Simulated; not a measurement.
## Collinear magnetic orders of 1 ML Cr on Ir(111), fcc site, 1 substrate layers: cost of one run

PBE; plane-wave spin-polarised DFT, collinear, PAW, self-consistent single point; PAW set soft_1. The cell holds 4 atoms.

The cell is doubled to 4 atoms to hold this order.

Contents of input.yaml:

```yaml
crystal:
  lattice:
    - [2.709068, 0.0, 0.0]
    - [-2.709068, 4.692242, 0.0]
    - [0.0, 0.0, 16.120005]
  atoms:
    - { symbol: Ir, position: [0.0, 0.0, 0.434243] }
    - { symbol: Ir, position: [0.0, 0.5, 0.434243] }
    - { symbol: Cr, position: [0.666667, 0.1666665, 0.565757], spin: 2.5 }
    - { symbol: Cr, position: [0.666667, 0.6666665, 0.565757], spin: -2.5 }
magnetization:
  spin_polarized: true
kpoints:
  mp_grid: { grid: [18, 9, 1] }
hamiltonian:
  xc: pbe
  pseudopotentials: { kind: paw, paw: { folder: soft_1 } }
scf:
  occupations: { method: fermi_dirac, width: 0.15 }
checkpoint:
  write: ground.run
  compress: false
  write_wavefunctions: false
  write_every: 100000
```

Launch:

```
> dft run input.yaml --threads 4 --pin off --max-ram 8192MiB --backend cpu --events-out ev --progress --plain --runs-dir out
```

The cutoff in use is 420 eV. For reference, a run of the same kind (2 atoms, 37 k-points, 22 bands, 2,027 plane waves and two spins; 51 SCF cycles) took 32 s and 0.7 GiB on the same hardware.

Q: Estimate wall time and peak memory on 4 threads of Arm Neoverse V1, shared host.

A cutoff of 420 eV is a sphere of radius 10.5 Å⁻¹, so a cell of 205 Å³ holds about V·G³/6π² = 4,005 plane waves. Symmetry cuts the 18×9×1 mesh from 162 to 50 points. The run has 50 k-points, 42 bands, 4,003 plane waves and two spins. Taking the work of a cycle as k-points × spins × bands × plane waves, that is 5.1 times the reference, or 2.7 min at the reference's 51 cycles. The run needed 16 SCF cycles, which makes it about 51 s. One copy of the wavefunctions takes 0.25 GiB at 16 bytes a coefficient, against 0.049 GiB in the reference; grids, projectors and work arrays come on top. Measured: about 60 s, with a peak of 1.9 GiB. The estimate holds within 25 %.

[Logs and program files are shortened in this print: banners, set-up blocks, solver, clock and traceback lines can be left out without a mark of their own.]

[Logs are printed without paths, hosts, clocks, repeated set-up lines and the standing remarks that a program may print on its own settings, such as how far it seeks lower states.]

[Hosts, paths, dates, database ids (printed as entryN), source tags and the programs' standing remarks are cut or masked in the printed files.]

[Where a cell is said to come from a database of computed structures, the database is the Materials Project.]
